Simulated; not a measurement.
# H on Al(100): change of the work function

How does H on the bridge site change the work function of Al(100) as the layer fills?

Calculated with an electronic-structure code; plane-wave DFT, r2SCAN, built-in PAW, in the first sound run; inputs show where later runs differ.

### Step 1. The structure

The cell holds 4 atoms: 4 Al. Cell: a = 2.864 Å, b = 2.864 Å, c = 24.075 Å, α = 90.0°, β = 90.0°, γ = 90.0°. Vacuum lies along c.

### Step 2. The clean slab

The bare slab comes first, as the zero from which every change is counted. The two lowest layers are held at bulk places and the upper ones relax. The dipole correction removes the false field that a one-sided slab makes across the periodic vacuum, so each face gets a flat vacuum level of its own.

input.yaml

```yaml
crystal:
  lattice:
    - [2.8637824638, 0.0, 0.0]
    - [0.0, 2.8637824638, 0.0]
    - [0.0, 0.0, 24.075]
  atoms:
    - { symbol: Al, position: [0.5, 0.5, 0.3738317757] }
    - { symbol: Al, position: [0.0, 0.0, 0.4579439252] }
    - { symbol: Al, position: [0.5, 0.5, 0.5420560748] }
    - { symbol: Al, position: [0.0, 0.0, 0.6261682243] }
kpoints:
  mp_grid: { grid: [10, 10, 1] }
hamiltonian:
  xc: r2scan
scf:
  occupations: { method: fermi_dirac, width: 0.1 }
  convergence: { dr2_threshold: 1.0e-08 }
efield:
  axis: 3
  dipole_correction: true
  ramp_position: 0.97
  ramp_width: 0.06
relax:
  f_tol: 0.02
  max_steps: 60
  constraints: [{ sites: [0, 1] }]
output:
  write_potential: true
  write_density: true
  volumetric_format: npy
```

The run is started by

```sh
$ dft run input.yaml --threads 4 --pin off --max-ram 6144MiB --backend cpu --events-out ev --progress --plain --runs-dir out
```

Numbers of over 12 decimals in the logs are rounded to 6 here.

The log of the run:

```text
Engine: dft, aarch64-unknown-linux-gnu
Pseudopotentials: kind: paw
Pseudopotential: Al, paw, valence charge 3, recommended cutoff 500 eV (meta_gga), Al.paw
Functional definition: r2SCAN
  parameter k0 = 0.174
  parameter k1 = 0.065
  parameter a1 = 4.9479
  exchange = r2scan_x(k0 = k0, k1 = k1, a1 = a1)
  correlation = r2scan_c
Crystal: 4 atoms, lattice volume = 197.445 Å³
Basis set: ecut = 500 eV, 5031 PW (Γ), exchange–correlation on 96×96×720 points (64 copies of the dense FFT grid, shifted against one another)
Bands: 10, of which v1, the nominal top of the filled ones, is band 6 counted from 1 (5 counted from 0)
Symmetry: 8 space group operations
k-points: 21 of 100
Non-local potential: Al, projectors of the file, l = 0: 2, l = 1: 2, l = 2: 1
PAW form: soft (Blöchl's): semilocal exchange-correlation on the pseudo side does not see the compensation charge
PAW frozen core: Al, regenerated for the run's functional (the file was generated under x = pbe(κ = 0.804, μ = 0.219515), c = pbe(β = 0.066725))
PAW one-centre angular grid: Al, 302 points (default); XC on 160 Gauss nodes
Initial density: superposition of atomic densities (neutral atoms: chi_scale 0, normalization atom), corrected by the library's trained network
Initial wavefunctions: pseudopotential atomic-orbital guess
Functional: x = r2scan, c = r2scan; τ floored in thin density (d = 2e-4 eV/Å³)
SCF iter   1: F=—  HF=-2160.458666 eV  |F-HF|=—  |Δ(HF+E_count)|=         —  Δρ=2.35e-3  dr2=2.20e-2  dr2_τ=1.31e-2  ethr=1.77e-3  p=0.000 e·Å  D=6.02e-15 V/Å  ΔV_dip=-0.00 eV  dr2_dipole=1.28e-8  V_vac-E_F(+/−)=4.16/4.16 eV  ⟨swp⟩=7.8  Hψ=1853  notcnv=0
efield: sawtooth ramp at fractional position 0.9700 (set: `efield.ramp_position`, or a place that a band, a saddle search or an elastic batch's reference lends), width 0.0600; the density the first Hamiltonian is built on has a dipole p = 0.000 e·Å; the dipole correction subtracts the counter field D = 6.02e-15 V/Å, which shifts the + side's vacuum level by -0.00 eV against the − side's; the planar-averaged density in the ramp window peaks in size at 7.4e-6 e/Å³
preconditioner: auto → LDOS  [metal: Δε(μ)=0.109 eV  Ē_g=6.622 eV  σ=0.100 eV  W_gap=0.27  n_scr=12 (ndim 8)  ℏωp=9.2 eV  f_vac=0.539  D(μ)=1.98/eV (n_scr^D=10)  β→1.0]
SCF iter   2: F=—  HF=-2160.482586 eV  |F-HF|=—  |Δ(HF+E_count)|=   2.39e-2  Δρ=6.99e-4  dr2=8.81e-4  dr2_τ=5.09e-6  ethr=1.84e-4  p=0.000 e·Å  D=1.28e-6 V/Å  ΔV_dip=-0.00 eV  dr2_dipole=1.56e-8  V_vac-E_F(+/−)=4.40/4.40 eV  ⟨swp⟩=2.8  Hψ=589  notcnv=0
SCF iter   3: F=—  HF=-2160.483150 eV  |F-HF|=—  |Δ(HF+E_count)|=   5.65e-4  Δρ=1.26e-4  dr2=2.76e-5  dr2_τ=1.60e-7  ethr=7.34e-6  p=0.000 e·Å  D=1.98e-6 V/Å  ΔV_dip=-0.00 eV  dr2_dipole=3.50e-10  V_vac-E_F(+/−)=4.41/4.41 eV  ⟨swp⟩=2.6  Hψ=363  notcnv=0
SCF iter   4: F=—  HF=-2160.483207 eV  |F-HF|=—  |Δ(HF+E_count)|=   5.61e-5  Δρ=3.87e-5  dr2=5.67e-6  dr2_τ=1.73e-8  ethr=2.30e-7  p=0.000 e·Å  D=7.17e-7 V/Å  ΔV_dip=-0.00 eV  dr2_dipole=4.66e-11  V_vac-E_F(+/−)=4.41/4.41 eV  ⟨swp⟩=2.1  Hψ=358  notcnv=0
SCF iter   5: F=—  HF=-2160.483209 eV  |F-HF|=—  |Δ(HF+E_count)|=   2.55e-6  Δρ=1.30e-5  dr2=5.08e-7  dr2_τ=1.41e-9  ethr=4.73e-8  p=0.000 e·Å  D=2.04e-7 V/Å  ΔV_dip=-0.00 eV  dr2_dipole=6.16e-12  V_vac-E_F(+/−)=4.41/4.41 eV  ⟨swp⟩=2.4  Hψ=345  notcnv=0
SCF iter   6: F=—  HF=-2160.483210 eV  |F-HF|=—  |Δ(HF+E_count)|=   5.13e-7  Δρ=2.22e-6  dr2=1.17e-8  dr2_τ=3.75e-11  ethr=4.23e-9  p=0.000 e·Å  D=5.32e-8 V/Å  ΔV_dip=-0.00 eV  dr2_dipole=4.46e-15  V_vac-E_F(+/−)=4.41/4.41 eV  ⟨swp⟩=2.3  Hψ=361  notcnv=0
SCF iter   7: F=-2160.483210 eV  HF=-2160.483210 eV  |F-HF|=4.78e-10  |Δ(HF+E_count)|=   1.98e-8  Δρ=3.97e-7  dr2=3.27e-10  dr2_τ=1.10e-12  ethr=8.33e-11  p=0.000 e·Å  D=6.01e-9 V/Å  ΔV_dip=-0.00 eV  dr2_dipole=7.25e-15  V_vac-E_F(+/−)=4.41/4.41 eV  ⟨swp⟩=9.3  Hψ=1408  notcnv=0
SCF 1 converged in 7 iterations: F = -2160.483210 eV  dr2 = 3.27e-10
  greatest PAW one-centre occupation: 0.469 electrons in one spin orbital (limit 2), on the Al atom at site 3 (counted from 0), in its partial waves of l = 0
relax step   1: F+E_penalty+E_count = -2160.48320969 eV  Δ(F+E_penalty+E_count) = +0.000e0 eV  max|allowed force component| = 1.488e-1 eV/Å  Δτ_max = 0.0000 Å  (7 SCF iters, accepted)
Initial density: handed on by an earlier stage of this run
Initial wavefunctions: those handed on with the density
iter 1 solved again at ethr=1.53e-4 eV; its pass at ethr=3.10e-3 eV (dr2=1.84e-2 eV) is discarded
SCF iter   1: F=—  HF=-2160.485002 eV  |F-HF|=—  |Δ(HF+E_count)|=         —  Δρ=1.19e-3  dr2=1.82e-2  dr2_τ=3.29e-4  ethr=1.53e-4  p=0.000 e·Å  D=1.51e-9 V/Å  ΔV_dip=-0.00 eV  dr2_dipole=2.21e-3  V_vac-E_F(+/−)=4.41/4.41 eV  ⟨swp⟩=2.4  Hψ=1469  notcnv=0
efield: sawtooth ramp at fractional position 0.9700 (set: `efield.ramp_position`, or a place that a band, a saddle search or an elastic batch's reference lends), width 0.0600; the density the first Hamiltonian is built on has a dipole p = 0.000 e·Å; the dipole correction subtracts the counter field D = 1.51e-9 V/Å, which shifts the + side's vacuum level by -0.00 eV against the − side's; the planar-averaged density in the ramp window peaks in size at 1.2e-7 e/Å³
preconditioner: auto → LDOS  [metal: Δε(μ)=0.085 eV  Ē_g=6.597 eV  σ=0.100 eV  W_gap=0.21  n_scr=12 (ndim 8)  ℏωp=9.2 eV  f_vac=0.533  D(μ)=2.04/eV (n_scr^D=10)  β→1.0]
SCF iter   2: F=—  HF=-2160.485952 eV  |F-HF|=—  |Δ(HF+E_count)|=   9.50e-4  Δρ=3.39e-4  dr2=3.81e-3  dr2_τ=2.25e-6  ethr=1.52e-4  p=0.001 e·Å  D=5.59e-4 V/Å  ΔV_dip=-0.01 eV  dr2_dipole=1.14e-3  V_vac-E_F(+/−)=4.39/4.41 eV  ⟨swp⟩=2.8  Hψ=322  notcnv=0
SCF iter   3: F=—  HF=-2160.485765 eV  |F-HF|=—  |Δ(HF+E_count)|=   1.88e-4  Δρ=1.09e-4  dr2=6.41e-5  dr2_τ=4.24e-7  ethr=3.18e-5  p=-0.000 e·Å  D=-2.84e-4 V/Å  ΔV_dip=0.01 eV  dr2_dipole=1.20e-6  V_vac-E_F(+/−)=4.41/4.40 eV  ⟨swp⟩=1.7  Hψ=251  notcnv=0
SCF iter   4: F=—  HF=-2160.485787 eV  |F-HF|=—  |Δ(HF+E_count)|=   2.19e-5  Δρ=2.91e-5  dr2=9.04e-6  dr2_τ=2.50e-8  ethr=5.34e-7  p=-0.000 e·Å  D=-1.05e-4 V/Å  ΔV_dip=0.00 eV  dr2_dipole=6.14e-11  V_vac-E_F(+/−)=4.40/4.40 eV  ⟨swp⟩=2.3  Hψ=385  notcnv=0
SCF iter   5: F=—  HF=-2160.485786 eV  |F-HF|=—  |Δ(HF+E_count)|=   3.22e-7  Δρ=8.37e-6  dr2=1.01e-6  dr2_τ=6.93e-10  ethr=7.54e-8  p=-0.000 e·Å  D=-4.12e-5 V/Å  ΔV_dip=0.00 eV  dr2_dipole=1.28e-7  V_vac-E_F(+/−)=4.40/4.40 eV  ⟨swp⟩=2.3  Hψ=318  notcnv=0
SCF iter   6: F=—  HF=-2160.485786 eV  |F-HF|=—  |Δ(HF+E_count)|=   7.39e-8  Δρ=1.58e-6  dr2=3.44e-8  dr2_τ=4.25e-11  ethr=8.42e-9  p=-0.000 e·Å  D=-1.53e-5 V/Å  ΔV_dip=0.00 eV  dr2_dipole=8.44e-9  V_vac-E_F(+/−)=4.40/4.40 eV  ⟨swp⟩=2.1  Hψ=325  notcnv=0
SCF iter   7: F=-2160.485786 eV  HF=-2160.485786 eV  |F-HF|=9.14e-11  |Δ(HF+E_count)|=   4.26e-9  Δρ=3.16e-7  dr2=6.49e-10  dr2_τ=1.60e-12  ethr=8.33e-11  p=-0.000 e·Å  D=-9.18e-6 V/Å  ΔV_dip=0.00 eV  dr2_dipole=1.87e-11  V_vac-E_F(+/−)=4.40/4.40 eV  ⟨swp⟩=9.5  Hψ=1409  notcnv=0
SCF 2 converged in 7 iterations: F = -2160.485786 eV  dr2 = 6.49e-10
  greatest PAW one-centre occupation: 0.469 electrons in one spin orbital (limit 2), on the Al atom at site 0 (counted from 0), in its partial waves of l = 0
relax step   2: F+E_penalty+E_count = -2160.48578627 eV  Δ(F+E_penalty+E_count) = -2.577e-3 eV  max|allowed force component| = 6.041e-2 eV/Å  Δτ_max = 0.0723 Å  (7 SCF iters, accepted)
SCF iter   1: F=—  HF=-2160.486610 eV  |F-HF|=—  |Δ(HF+E_count)|=         —  Δρ=4.72e-4  dr2=3.22e-3  dr2_τ=5.37e-5  ethr=2.56e-4  p=-0.000 e·Å  D=-9.18e-6 V/Å  ΔV_dip=0.00 eV  dr2_dipole=5.87e-4  V_vac-E_F(+/−)=4.40/4.40 eV  ⟨swp⟩=2.5  Hψ=769  notcnv=0
efield: sawtooth ramp at fractional position 0.9700 (set: `efield.ramp_position`, or a place that a band, a saddle search or an elastic batch's reference lends), width 0.0600; the density the first Hamiltonian is built on has a dipole p = -0.000 e·Å; the dipole correction subtracts the counter field D = -9.18e-6 V/Å, which shifts the + side's vacuum level by +0.00 eV against the − side's; the planar-averaged density in the ramp window peaks in size at 9.3e-8 e/Å³
preconditioner: auto → LDOS  [metal: Δε(μ)=0.096 eV  Ē_g=6.608 eV  σ=0.100 eV  W_gap=0.23  n_scr=12 (ndim 8)  ℏωp=9.2 eV  f_vac=0.536  D(μ)=2.02/eV (n_scr^D=10)  β→1.0]
SCF iter   2: F=—  HF=-2160.486845 eV  |F-HF|=—  |Δ(HF+E_count)|=   2.35e-4  Δρ=1.29e-4  dr2=3.48e-4  dr2_τ=3.11e-7  ethr=2.68e-5  p=0.000 e·Å  D=3.09e-4 V/Å  ΔV_dip=-0.01 eV  dr2_dipole=6.22e-5  V_vac-E_F(+/−)=4.40/4.40 eV  ⟨swp⟩=2.4  Hψ=493  notcnv=0
SCF iter   3: F=—  HF=-2160.486827 eV  |F-HF|=—  |Δ(HF+E_count)|=   1.84e-5  Δρ=2.97e-5  dr2=3.93e-6  dr2_τ=3.23e-8  ethr=2.90e-6  p=-0.000 e·Å  D=-1.50e-5 V/Å  ΔV_dip=0.00 eV  dr2_dipole=3.96e-7  V_vac-E_F(+/−)=4.40/4.40 eV  ⟨swp⟩=1.7  Hψ=252  notcnv=0
SCF iter   4: F=—  HF=-2160.486831 eV  |F-HF|=—  |Δ(HF+E_count)|=   3.86e-6  Δρ=9.37e-6  dr2=5.78e-7  dr2_τ=2.18e-9  ethr=3.28e-8  p=-0.000 e·Å  D=-2.29e-6 V/Å  ΔV_dip=0.00 eV  dr2_dipole=5.84e-9  V_vac-E_F(+/−)=4.40/4.40 eV  ⟨swp⟩=2.3  Hψ=387  notcnv=0
SCF iter   5: F=—  HF=-2160.486831 eV  |F-HF|=—  |Δ(HF+E_count)|=   1.10e-7  Δρ=2.40e-6  dr2=5.23e-8  dr2_τ=8.11e-11  ethr=4.82e-9  p=-0.000 e·Å  D=-1.44e-5 V/Å  ΔV_dip=0.00 eV  dr2_dipole=2.09e-9  V_vac-E_F(+/−)=4.40/4.40 eV  ⟨swp⟩=2.4  Hψ=328  notcnv=0
SCF iter   6: F=-2160.486831 eV  HF=-2160.486831 eV  |F-HF|=1.46e-9  |Δ(HF+E_count)|=   1.30e-8  Δρ=7.31e-7  dr2=2.59e-9  dr2_τ=1.13e-11  ethr=8.33e-11  p=-0.000 e·Å  D=-2.60e-5 V/Å  ΔV_dip=0.00 eV  dr2_dipole=3.22e-10  V_vac-E_F(+/−)=4.40/4.40 eV  ⟨swp⟩=9.7  Hψ=1442  notcnv=0
SCF 3 converged in 6 iterations: F = -2160.486831 eV  dr2 = 2.59e-9
relax step   3: F+E_penalty+E_count = -2160.48683107 eV  Δ(F+E_penalty+E_count) = -1.045e-3 eV  max|allowed force component| = 1.091e-2 eV/Å  Δτ_max = 0.0308 Å  (6 SCF iters, accepted)
NSCF: frozen V_eff on 21 k-points
the search or the solves at the SCF's close seem to have found levels that the self-consistency loop had missed (the run counts 1). By its estimate they hold under 1e-12 electrons; where the run keeps them, the occupations were computed again with them
iter 1 solved again at ethr=2.18e-11 eV; its pass at ethr=3.10e-3 eV (dr2=2.61e-9 eV) is discarded
SCF iter   1: F=—  HF=-2160.486831 eV  |F-HF|=—  |Δ(HF+E_count)|=         —  Δρ=7.31e-7  dr2=2.59e-9  dr2_τ=1.13e-11  ethr=2.18e-11  p=-0.000 e·Å  D=-2.60e-5 V/Å  ΔV_dip=0.00 eV  dr2_dipole=3.22e-10  V_vac-E_F(+/−)=4.40/4.40 eV  ⟨swp⟩=1.0  Hψ=1996  notcnv=0
efield: sawtooth ramp at fractional position 0.9700 (kept from the solve that this one continues, or follows in the run), width 0.0600; the density the first Hamiltonian is built on has a dipole p = -0.000 e·Å; the dipole correction subtracts the counter field D = -2.60e-5 V/Å, which shifts the + side's vacuum level by +0.00 eV against the − side's; the planar-averaged density in the ramp window peaks in size at 1.0e-7 e/Å³
preconditioner: auto → LDOS  [metal: Δε(μ)=0.096 eV  Ē_g=6.607 eV  σ=0.100 eV  W_gap=0.24  n_scr=12 (ndim 8)  ℏωp=9.2 eV  f_vac=0.535  D(μ)=2.01/eV (n_scr^D=10)  β→1.0]
SCF iter   2: F=-2160.486831 eV  HF=-2160.486831 eV  |F-HF|=1.48e-10  |Δ(HF+E_count)|=   2.92e-9  Δρ=2.78e-7  dr2=5.48e-10  dr2_τ=1.21e-12  ethr=2.16e-11  p=-0.000 e·Å  D=-2.74e-5 V/Å  ΔV_dip=0.00 eV  dr2_dipole=5.68e-12  V_vac-E_F(+/−)=4.40/4.40 eV  ⟨swp⟩=8.5  Hψ=1261  notcnv=0
SCF 4 converged in 2 iterations: F = -2160.486831 eV  dr2 = 5.48e-10
NSCF: frozen V_eff on 21 k-points
the band table was solved once a step of the walk had ended and its energy, with any forces and stress, was formed, with the checks that follow a solve (2141 applications of the Hamiltonian). They found nothing against the state; the energy, forces and stress were not computed again (output.eigenvalues in the input reference)
WARN: The output density's exchange-correlation potential varies sharply where the density is thin. Do not read a vacuum level from v_tot or v_xc, or from such a field of the output density. On a cell that repeats whose density bears no net charge and no dipole along the vacuum's axis use v_es (v_loc + v_h of the components); under efield.dipole_correction with no amplitude use v_es + v_field, which holds any externa [...]
SCF converged after 2 iterations
Free energy (F): -2160.486831 eV
Harris-Foulkes:  -2160.486831 eV  (|F-HF|=1.48e-10)
Internal energy: -2160.421653 eV  (E = F + TS)
E sigma→0 (E₀):  -2160.454242 eV
Entropy (-TS):   -0.065178 eV (-16.295 meV/atom)
Fermi energy:    -0.202598 eV
Dipole field:    D = -0.000024 V/Å  (p = -0.000026 e·Å, saw-weighted, corrected)
Work function:   Φ+ = 4.4049 eV   Φ− = 4.4043 eV
Levels:          The Fermi level and band energies are counted from a zero that moves with the ramp; work functions are not
--- Per-component energies (eV) ---
  E_band       = -54.145422
  E_kinetic    = 86.270632
  E_local      = -2739.636633  (includes V_loc(G=0)·N_el)
  E_nonlocal   = 38.923498
  E_hartree    = 1344.233774
  E_xc         = -143.299035
  E_vxc        = -119.709090  (∫ρ·V_xc dr)
  E_paw        = -1892.043983  (= ΣΔE_a)
  E_vpaw       = -13.292018  (= ΣTr[D̂ρ^β])
  E_aug_tail   = -0.000003  (compensation charges beyond the density's cutoff)
  E_vtau       = 4.830165  (kinetic-family band-sum trace: ∫τ·v_τ [+ j·A + Jᵃ·Aᵃ] dr)
  E_efield     = 0.000000  (sawtooth field / dipole correction)
  E_vefield    = 0.000006  (∫n·V_field dr)
  E_ewald      = 1145.370529
  E_core_change = -0.240432  (= ΣΔE_core)
  E_smearing   = -0.065178  (= −TS)
  E_closure    = -0.000000  (closes the sum)
  Σ components = -2160.486831   (vs F -2160.486831, Δ=0.00e0)
--- Forces (eV/Å), atoms counted from 1 ---
  atom   1  Al     0.00000000     0.00000000     0.01151386
  atom   2  Al     0.00000000     0.00000000    -0.02181032
  atom   3  Al     0.00000000     0.00000000     0.01090129
  atom   4  Al     0.00000000     0.00000000    -0.00060782
  max |Σ_I F_I| component: 2.99e-6 eV/Å
--- Band table (eV; the first three rows and the last of 21) ---
  k-point 0: bands = ["-11.4686", "-10.0337", "-7.7259", "-4.7525", "-2.3467", "1.3454", "3.5808", "4.4288", "4.5147", "5.7753"]
  k-point 1: bands = ["-11.2773", "-9.8438", "-7.5377", "-4.5652", "-2.1670", "1.5047", "3.2300", "3.7486", "4.4931", "4.6141"]
  k-point 2: bands = ["-10.7050", "-9.2756", "-6.9745", "-4.0068", "-1.6303", "0.2693", "1.6422", "2.1264", "3.9001", "4.3298"]
  k-point 20: bands = ["-2.8607", "-2.8607", "-1.5417", "-1.5417", "-1.3448", "-1.3409", "0.1724", "0.1764", "0.6552", "0.6552"]
--- Relaxed structure (3 steps of the walk, 3 accepted, 0 SCFs on fresh bases) ---
  F+E_penalty+E_count = -2160.48683107 eV   max|allowed force component| = 1.091e-2 eV/Å
  atoms:
    - { symbol: Al, position: [0.5, 0.5, 0.373832] }
    - { symbol: Al, position: [0.0, 0.0, 0.457944] }
    - { symbol: Al, position: [0.5, 0.5, 0.543889] }
    - { symbol: Al, position: [0, 0.0, 0.627865] }
```

Elapsed: 10 s, on 4 threads of Arm Neoverse V2, shared host; peak memory 0.86 GiB; 39 s of CPU time.

Step by step:

```
step  energy less that of the first step (eV)  largest force component (eV/Å)
   1                                   0.0000                          0.1488
   2                                  -0.0026                          0.0604
   3                                  -0.0036                          0.0109
```

The run keeps the 8 symmetry operations that it works with, so distortions that break them were not tested.

The atoms that moved most (Å):

```
atom     dx     dy     dz  length
 Al3  0.000  0.000  0.044   0.044
 Al4  0.000  0.000  0.041   0.041
```

The relaxed structure:

```xyz
4
Lattice="2.8638 0.0000 0.0000 0.0000 2.8638 0.0000 0.0000 0.0000 24.0750" Properties=species:S:1:pos:R:3
Al    1.4319    1.4319    9.0000
Al    0.0000    0.0000   11.0250
Al    1.4319    1.4319   13.0941
Al    0.0000    0.0000   15.1159
```

Numbers from this step:

| Property | Result |
| --- | --- |
| energy at zero smearing | -2160.4542 eV |
| work function, upper face | 4.405 eV |
| dipole along the normal | -2.64e-5 e·Å |

Running mean over 2.025 Å of the planar mean; the ramp of the sawtooth is left out. Table of electron's electrostatic potential energy less the Fermi level by z:

z (Å), electron's electrostatic potential energy less the Fermi level (eV) and a bar from the least value:
```
      3.0       4.40 ##############################
      3.5       4.40 ##############################
      4.0       4.40 ##############################
      4.5       4.40 ##############################
      5.0       4.40 ##############################
      5.5       4.39 ##############################
      6.0       4.34 ##############################
      6.5       4.17 #############################
      7.0       3.60 ###########################
      7.5       1.97 ######################
      8.0      -0.45 ##############
      8.5      -2.77 ######
      9.0      -4.13 ##
      9.5      -4.48 #
     10.0      -4.59 
     10.5      -4.65 
     11.0      -4.65 
     11.5      -4.55 
     12.0      -4.52 
     12.5      -4.54 
     13.0      -4.64 
     13.5      -4.67 
     14.0      -4.62 
     14.5      -4.53 
     15.0      -4.28 #
     15.5      -3.22 #####
     16.0      -1.02 ############
     16.5       1.42 ####################
     17.0       3.35 ###########################
     17.5       4.09 #############################
     18.0       4.32 ##############################
     18.5       4.38 ##############################
     19.0       4.40 ##############################
     19.5       4.40 ##############################
     20.0       4.40 ##############################
     20.5       4.40 ##############################
     21.0       4.40 ##############################
```

The relaxation took 3 steps and lowered the energy by 0.0036 eV; the largest force on the free atoms ends at 0.011 eV/Å.

The work function of the upper face is 4.40 eV.

(Continued in part 2 of 6.)

[Logs are printed without paths, hosts, clocks, repeated set-up lines and the standing remarks that a program may print on its own settings, such as how far it seeks lower states.]

[Hosts, paths, dates, database ids (printed as entryN), source tags and the programs' standing remarks are cut or masked in the printed files.]

[Maps of the electrostatic potential energy from the program leave out the sawtooth potential of an applied field or a dipole correction, so their vacuum need not be flat; planar profiles and work functions include it.]
